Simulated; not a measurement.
# Pb on Ag(100), hollow start, 2x2 cell: work function, bands and core levels

What would XPS and UPS show for Pb on Ag(100), hollow start, 2x2 cell? Spin–orbit coupling is left out of the bands throughout.

Method: DFT, PBE, plane-wave PAW, scalar-relativistic; PAW set soft_1.

## 1. The starting structure

The cell holds 5 atoms: 5 Ag. Its edges and angles: a = 2.934 Å, b = 2.934 Å, c = 23.300 Å, α = 90.0°, β = 90.0°, γ = 90.0°. It derives from Ag. Vacuum lies along c.

## 2. The clean face

The clean face is the reference for what the added atoms change.

input.yaml reads:

```yaml
crystal:
  lattice:
    - [2.9344931419, 0.0, 0.0]
    - [0.0, 2.9344931419, 0.0]
    - [0.0, 0.0, 23.3]
  atoms:
    - { symbol: Ag, position: [0.0, 0.0, 0.678111588] }
    - { symbol: Ag, position: [0.5, 0.5, 0.589055794] }
    - { symbol: Ag, position: [0.0, 0.0, 0.5] }
    - { symbol: Ag, position: [0.5, 0.5, 0.410944206] }
    - { symbol: Ag, position: [0.0, 0.0, 0.321888412] }
kpoints:
  mp_grid: { grid: [14, 14, 1] }
scf:
  occupations: { method: fermi_dirac, width: 0.05 }
  n_extra_bands: 12
hamiltonian:
  xc: pbe
  pseudopotentials: { kind: paw, paw: { folder: soft_1 } }
output:
  forces: true
  write_potential: true
  volumetric_format: []
  dos:
    projected: true
    de: 0.05
    e_range: [-30, 12]
    method: { smearing: { sigma: 0.1, scheme: gaussian } }
efield:
  axis: 3
  dipole_correction: true
relax:
  f_tol: 0.03
  max_steps: 50
  constraints: [{ sites: [2, 3, 4] }]
```

On the command line:

```
> dft run input.yaml --threads 8 --pin off --max-ram 40960MiB --backend cuda --events-out ev --progress --plain --runs-dir out
```

Numbers of over 12 decimals in the logs are rounded to 6 here.

Output:

```text
The last accepted step is kept in <dir> (removed where the run ends without a failure and the disk answers)
scf.n_extra_bands = 12 over 48 filled bands (N_el = 95.0): the run solves 60 bands
Engine: dft, aarch64-unknown-linux-gnu
Pseudopotentials: kind: paw
Pseudopotential: Ag, paw, valence charge 19, recommended cutoff 420 eV (normal), soft_1/Ag.paw
Functional definition: PBE
  parameter kappa = 0.804
  parameter beta = 0.066725
  exchange = pbe_x(kappa = kappa, mu = beta*pi^2/3)
  correlation = pbe_c(beta = beta)
[...]
Crystal: 5 atoms, lattice volume = 200.642 Å³
Basis set: ecut = 420 eV, 3841 PW (Γ), exchange–correlation on 40×40×320 points (8 copies of the dense FFT grid, shifted against one another)
Bands: 60, of which v1, the nominal top of the filled ones, is band 48 counted from 1 (47 counted from 0)
Symmetry: 8 space group operations
k-points: 36 of 196
Non-local potential: Ag, projectors of the file, l = 0: 3, l = 1: 2, l = 2: 2, l = 3: 1
PAW form: soft (Blöchl's): semilocal exchange-correlation on the pseudo side does not see the compensation charge
PAW one-centre angular grid: Ag, 590 points (default); XC on 64 Gauss nodes
Initial density: superposition of atomic densities (neutral atoms: chi_scale 0, normalization atom)
Initial wavefunctions: pseudopotential atomic-orbital guess
[...]
Functional: x = pbe(κ = 0.804, μ = 0.219515), c = pbe(β = 0.066725)
SCF iter   1: F=—  HF=-37953.183457 eV  |F-HF|=—  |Δ(HF+E_count)|=         —  Δρ=4.00e-2  dr2=3.89e0  ethr=3.10e-3  p=0.000 e·Å  D=1.23e-13 V/Å  ΔV_dip=-0.00 eV  dr2_dipole=3.24e-8  V_vac-E_F(+/−)=4.58/4.58 eV  ⟨swp⟩=7.5  Hψ=8985  notcnv=0  defer=51
efield: sawtooth ramp at fractional position 0.9500 (placed from the atoms, in the widest stretch of the axis that holds none; the zero of the levels goes with the place), width 0.1000; the density the first Hamiltonian is built on has a dipole p = 0.000 e·Å; the dipole correction subtracts the counter field D = 1.23e-13 V/Å, which shifts the + side's vacuum level by -0.00 eV against the − side's; the planar-averaged density in the ramp window peaks in size at 4.0e-6 e/Å³
preconditioner: auto → LDOS  [metal: Δε(μ)=0.064 eV  Ē_g=9.620 eV  σ=0.050 eV  W_gap=0.28  n_scr=52 (ndim 8)  ℏωp=19.4 eV  f_vac=0.514  D(μ)=1.47/eV (n_scr^D=8)  β→1.0]
SCF iter   2: F=—  HF=-37954.016852 eV  |F-HF|=—  |Δ(HF+E_count)|=   8.33e-1  Δρ=5.86e-2  dr2=6.08e0  ethr=3.10e-3  p=0.000 e·Å  D=1.02e-5 V/Å  ΔV_dip=-0.00 eV  dr2_dipole=7.94e-9  V_vac-E_F(+/−)=4.14/4.14 eV  ⟨swp⟩=2.8  Hψ=4759  notcnv=0  defer=212
[...]
SCF iter   7: F=-37952.183808 eV  HF=-37952.183812 eV  |F-HF|=3.83e-6  |Δ(HF+E_count)|=   4.20e-8  Δρ=5.39e-5  dr2=5.67e-6  ethr=2.37e-8  p=-0.000 e·Å  D=-1.49e-7 V/Å  ΔV_dip=0.00 eV  dr2_dipole=2.45e-12  V_vac-E_F(+/−)=4.21/4.21 eV  ⟨swp⟩=17.0  Hψ=21181  notcnv=0
SCF 1 converged in 7 iterations: F = -37952.183808 eV  dr2 = 5.67e-6
  greatest PAW one-centre occupation: 1.001 electrons in one spin orbital (limit 2), on the Ag atom at site 2 (counted from 0), in its partial waves of l = 0
relax step   1: F+E_penalty+E_count = -37952.18380797 eV  Δ(F+E_penalty+E_count) = +0.000e0 eV  max|allowed force component| = 1.216e-1 eV/Å  Δτ_max = 0.0000 Å  (7 SCF iters, dr2 threshold 2.25e-5 eV, accepted)
[...]
iter 1 solved again at ethr=3.86e-6 eV; its pass at ethr=3.10e-3 eV (dr2=3.66e-3 eV) is discarded
SCF iter   1: F=—  HF=-37952.184616 eV  |F-HF|=—  |Δ(HF+E_count)|=         —  Δρ=9.64e-4  dr2=2.62e-3  ethr=3.86e-6  p=-0.000 e·Å  D=-3.68e-7 V/Å  ΔV_dip=0.00 eV  dr2_dipole=4.63e-4  V_vac-E_F(+/−)=4.20/4.20 eV  ⟨swp⟩=2.8  Hψ=6736  notcnv=0  defer=205
efield: sawtooth ramp at fractional position 0.9500 (handed on by an earlier solve), width 0.1000; the density the first Hamiltonian is built on has a dipole p = -0.000 e·Å; the dipole correction subtracts the counter field D = -3.68e-7 V/Å, which shifts the + side's vacuum level by +0.00 eV against the − side's; the planar-averaged density in the ramp window peaks in size at 2.6e-6 e/Å³
preconditioner: auto → LDOS  [metal: Δε(μ)=0.081 eV  Ē_g=9.940 eV  σ=0.050 eV  W_gap=0.36  n_scr=52 (ndim 8)  ℏωp=19.4 eV  f_vac=0.516  D(μ)=1.35/eV (n_scr^D=8)  β→1.0]
[...]
SCF 2 converged in 5 iterations: F = -37952.186455 eV  dr2 = 2.79e-7
relax step   2: F+E_penalty+E_count = -37952.18645461 eV  Δ(F+E_penalty+E_count) = -2.647e-3 eV  max|allowed force component| = 3.281e-2 eV/Å  Δτ_max = 0.0562 Å  (5 SCF iters, dr2 threshold 9.24e-7 eV, accepted)
[...]
SCF 3 converged in 5 iterations: F = -37952.186639 eV  dr2 = 1.94e-8
relax step   3: F+E_penalty+E_count = -37952.18663865 eV  Δ(F+E_penalty+E_count) = -1.840e-4 eV  max|allowed force component| = 1.191e-3 eV/Å  Δτ_max = 0.0120 Å  (5 SCF iters, accepted)
[...]
SCF converged after 5 iterations
Free energy (F): -37952.186639 eV
Harris-Foulkes:  -37952.186639 eV  (|F-HF|=4.69e-9)
Internal energy: -37952.175141 eV  (E = F + TS)
E sigma→0 (E₀):  -37952.180890 eV
Entropy (-TS):   -0.011498 eV (-2.300 meV/atom)
Fermi energy:    4.926562 eV
Dipole field:    D = 0.000539 V/Å  (p = 0.000597 e·Å, saw-weighted, corrected)
Work function:   Φ+ = 4.2009 eV   Φ− = 4.2135 eV
Levels:          The Fermi level and band energies are counted from a zero that moves with the ramp; work functions are not
--- Per-component energies (eV) ---
  E_band       = -2331.905696
  E_kinetic    = 2337.065254
  E_local      = -127535.177537  (includes V_loc(G=0)·N_el)
  E_nonlocal   = 159.676088
  E_hartree    = 63106.764669
  E_xc         = -792.419837
  E_vxc        = -1002.529152  (∫ρ·V_xc dr)
  E_paw        = -19779.150153  (= ΣΔE_a)
  E_vpaw       = -2504.464699  (= ΣTr[D̂ρ^β])
  E_aug_tail   = 0.001984  (compensation charges beyond the density's cutoff)
  E_efield     = 0.000000  (sawtooth field / dipole correction)
  E_vefield    = 0.000443  (∫n·V_field dr)
  E_ewald      = 44551.064392
  E_smearing   = -0.011498  (= −TS)
  E_closure    = -0.000000  (closes the sum)
  Σ components = -37952.186639   (vs F -37952.186639, Δ=0.00e0)
--- Forces (eV/Å), atoms counted from 1 ---
  atom   1  Ag     0.00000000     0.00000000    -0.00119142
  atom   2  Ag     0.00000000     0.00000000     0.00102651
  atom   3  Ag    -0.00000000     0.00000000    -0.00520815
  atom   4  Ag     0.00000000     0.00000000    -0.11523853
  atom   5  Ag     0.00000000     0.00000000     0.12068726
  max |Σ_I F_I| component: 7.57e-5 eV/Å
--- Band table (eV; the first three rows and the last of 36) ---
  k-point 0: bands = [... 44 lower, 1.9079, 1.9644, 2.0753, 2.0753, 3.1034, 5.1538, 6.3657, 8.8898, ... 8 higher]
  k-point 1: bands = [... 44 lower, 1.8620, 1.9140, 1.9379, 2.0859, 3.2950, 5.3089, 6.5670, 8.9774, ... 8 higher]
  k-point 2: bands = [... 44 lower, 1.8044, 1.9595, 2.0813, 2.1029, 3.7276, 5.7300, 7.1089, 9.2396, ... 8 higher]
  k-point 35: bands = [... 44 lower, 2.3845, 7.1060, 7.1060, 8.5245, 8.5245, 10.4185, 10.4185, 11.3530, ... 8 higher]
--- Relaxed structure (3 steps of the walk, 3 accepted, 0 SCFs on fresh bases) ---
  F+E_penalty+E_count = -37952.18663865 eV   max|allowed force component| = 1.191e-3 eV/Å
  atoms:
    - { symbol: Ag, position: [0, 0.0, 0.676213] }
    - { symbol: Ag, position: [0.5, 0.5, 0.589097] }
    - { symbol: Ag, position: [0.0, 0.0, 0.500000] }
    - { symbol: Ag, position: [0.5, 0.5, 0.410944] }
    - { symbol: Ag, position: [0.0, 0.0, 0.321888] }
```

Run time: 4.2 s. Hardware: 1 × NVIDIA GB200 with 8 threads of Arm Neoverse V2, shared host; peak memory 1.3 GiB; 8.5 s of CPU time.

The steps of the relaxation:

| step | energy less that of the first step (eV) | largest force component (eV/Å) |
| --- | --- | --- |
| 1 | 0.0000 | 0.1216 |
| 2 | -0.0026 | 0.0328 |
| 3 | -0.0028 | 0.0012 |

Forces are held to the 8 operations that the run works with; a distortion that breaks them can't arise in this run.

The atoms that moved most (Å):

| atom | dx | dy | dz | length |
| --- | --- | --- | --- | --- |
| Ag1 | 0.000 | 0.000 | -0.044 | 0.044 |

Final coordinates:

```xyz
5
Lattice="2.9345 0.0000 0.0000 0.0000 2.9345 0.0000 0.0000 0.0000 23.3000" Properties=species:S:1:pos:R:3
Ag    0.0000    0.0000   15.7558
Ag    1.4672    1.4672   13.7260
Ag    0.0000    0.0000   11.6500
Ag    1.4672    1.4672    9.5750
Ag    0.0000    0.0000    7.5000
```

Numbers from this step:

```
free energy                                    : -37952.1866 eV
energy at zero smearing                        : -37952.1809 eV
smearing term TS                               : 0.01150 eV
Fermi energy                                   : 4.927 eV
symmetry operations                            : 8
zero of energy                                 : Fermi level
share of occupied states in no projected shell : 0.0098 of the occupied states in the window
DOS at the Fermi level                         : 1.367 states/eV/cell
work function, upper face                      : 4.201 eV
work function, lower face                      : 4.213 eV
```

The DOS has structure finer than the step of the table below, so its rows give means over 0.5 eV, whole bins alone (the curve runs from -8.88 to 7.92 eV). Peaks (eV: height): total -5.38: 17.2, -4.47: 19.0, -3.08: 20.7, 7.33: 4.78; Ag 4d -5.38: 15.5, -4.47: 18.5, -3.08: 20.3; Ag 5s -5.47: 1.68, -0.57: 1.25, 1.82: 1.13, 3.23: 1.22; Ag 5p* 3.92: 2.13, 5.42: 3.82, 6.42: 3.95, 7.42: 4.42.

* holds the states left over by the projection beside any projected weight of its own. DOS against E, zero at the Fermi level; means over each step; values in states/eV/cell:

```csv
E (eV),total,Ag 4d,Ag 5s,Ag 5p*
-8.0,0,0,0,0
-7.5,0.00519,2.2e-5,0.00514,2.9e-5
-7.0,0.263,0.00319,0.258,0.00185
-6.5,0.478,0.0336,0.440,0.00486
-6.0,4.99,3.76,1.21,0.0211
-5.5,14.2,12.6,1.52,0.0749
-5.0,13.1,12.4,0.667,0.101
-4.5,17.3,16.7,0.493,0.108
-4.0,17.0,16.4,0.469,0.121
-3.5,18.5,18.0,0.417,0.0792
-3.0,16.4,16.0,0.352,0.0362
-2.5,2.08,1.43,0.617,0.0315
-2.0,1.01,0.381,0.592,0.0362
-1.5,1.35,0.400,0.861,0.0896
-1.0,1.09,0.233,0.755,0.105
-0.5,1.38,0.256,0.903,0.216
0.0,1.50,0.208,0.952,0.335
0.5,1.35,0.139,0.788,0.422
1.0,1.90,0.154,0.951,0.796
1.5,1.36,0.0864,0.638,0.640
2.0,1.43,0.0683,0.560,0.800
2.5,1.90,0.0844,0.710,1.11
3.0,2.02,0.0893,0.853,1.08
3.5,1.79,0.0637,0.754,0.969
4.0,1.93,0.0439,0.443,1.44
4.5,2.04,0.0396,0.461,1.54
5.0,2.50,0.0419,0.346,2.12
5.5,3.26,0.0407,0.379,2.84
6.0,2.15,0.0173,0.200,1.93
6.5,3.12,0.0253,0.424,2.67
7.0,3.19,0.0223,0.370,2.79
7.5,4.01,0.0224,0.337,3.65
```

Maxima picked by a test of local sharpness, so broad peaks and shoulders can be missing; peaks within 0.45 eV of a curve's cut are left out. Valence peaks, by row:

| photon energy (eV) | binding energy (eV) | height (% of the maximum within 13 eV) | main shell | its share (%) |
| --- | --- | --- | --- | --- |
| 21.2 | 3.25 | 100 | Ag 4d | 99.97 |
| 60 | 3.55 | 99.36 | Ag 4d | 99.96 |
| 60 | 3.3 | 100 | Ag 4d | 99.96 |
| 1487 | 3.2 | 100 | Ag 4d | 99.69 |
| 5950 | 5.3 | 71.59 | Ag 4d | 93.2 |
| 5950 | 4.4 | 91.58 | Ag 4d | 97.39 |
| 5950 | 3.2 | 100 | Ag 4d | 98.2 |
| 5950 | 1.8 | 8.556 | Ag 4d | 59.94 |
| 5950 | 1.35 | 8.102 | Ag 5s | 50.57 |
| 5950 | 0.6 | 7.306 | Ag 5s | 62.32 |
| 9252 | 5.35 | 75.28 | Ag 4d | 86.47 |
| 9252 | 4.4 | 92.28 | Ag 4d | 94.92 |
| 9252 | 3.2 | 100 | Ag 4d | 96.46 |
| 9252 | 1.8 | 11.8 | Ag 5s | 56.72 |
| 9252 | 1.35 | 12.09 | Ag 5s | 67.07 |
| 9252 | 0.6 | 11.79 | Ag 5s | 76.44 |
| 9252 | 0.15 | 9.347 | Ag 5s | 75.61 |

From the Fermi level. Table of planar mean, electrostatic potential by z:

z (Å), planar mean, electrostatic potential (eV) and a bar from the least value:
```
      0.0       4.21 ##############################
      0.5       4.21 ##############################
      1.0       4.21 ##############################
      1.5       4.21 ##############################
      2.0       4.21 ##############################
      2.5       4.21 ##############################
      3.0       4.21 ##############################
      3.5       4.21 ##############################
      4.0       4.21 ##############################
      4.5       4.20 ##############################
      5.0       4.15 ##############################
      5.5       3.99 #############################
      6.0       3.42 ############################
      6.5       1.06 ######################
      7.0      -5.98 #####
      7.5      -7.76 
      8.0      -6.12 ####
      8.5      -0.76 ##################
      9.0      -5.46 ######
      9.5      -7.94 
     10.0      -6.88 ###
     10.5      -1.10 #################
     11.0      -4.41 #########
     11.5      -7.84 
     12.0      -7.31 ##
     12.5      -1.82 ###############
     13.0      -3.43 ###########
     13.5      -7.81 
     14.0      -7.76 
     14.5      -2.98 ############
     15.0      -3.07 ############
     15.5      -7.59 #
     16.0      -7.63 #
     16.5      -2.52 #############
     17.0       2.66 ##########################
     17.5       3.78 #############################
     18.0       4.08 ##############################
     18.5       4.17 ##############################
     19.0       4.19 ##############################
     19.5       4.20 ##############################
     20.0       4.20 ##############################
     20.5       4.20 ##############################
     21.0       4.20 ##############################
     21.5       4.20 ##############################
     22.0       4.20 ##############################
     22.5       4.20 ##############################
     23.0       4.21 ##############################
```

The spectra weight each projected shell by its atomic cross section (Dirac–Hartree–Slater) and angular factor, for linear light with the analyser at 54.7° from the polarisation. Broadening, on top of any smearing of the DOS itself: a Gaussian of 0.2 eV and a Lorentzian of 0.05 eV plus 0.05 times the binding energy (full widths), Fermi edge at 300 K. Each atom is damped by exp[−depth/(λ cos θ)], θ = 45° from the normal, λ from the universal curve. Curves are cut 10 eV under the photon energy, above any shell that the free atom's threshold puts out of reach, or at the lower edge of the window: 8.9 eV at 21.2 eV, 8.9 eV at 60 eV, 8.9 eV at 1486.7 eV, 8.9 eV at 5950 eV and 8.9 eV at 9251.7 eV. Dipole terms alone, which is rough above 3 keV; no background, satellites or final-state effects.

How the area divides among the shells (%):

```csv
shell,21.2 eV,60 eV,1486.7 eV,5950 eV,9251.7 eV
Ag 5s,0.1,0.1,1.3,7.3,13.7
Ag 4d,99.9,99.9,98.6,92.6,86.1
```

Cross sections used, in Mb an electron:

```
shell  21.2 eV  60 eV  1486.7 eV  5950 eV  9251.7 eV
Ag 5s    0.011  0.021     2.7e-4   1.9e-5     7.7e-6
Ag 4d      1.9    1.5     0.0021   2.5e-5     4.9e-6
```

At the Fermi level the DOS is 1.37 states/eV a cell.

[end of part 1 of 5]

[Logs are printed without paths, hosts, clocks, repeated set-up lines and the standing remarks that a program may print on its own settings, such as how far it seeks lower states.]

[Hosts, paths, dates, database ids (printed as entryN), source tags and the programs' standing remarks are cut or masked in the printed files.]

[Maps of the electrostatic potential energy from the program leave out the sawtooth potential of an applied field or a dipole correction, so their vacuum need not be flat; work functions include it.]
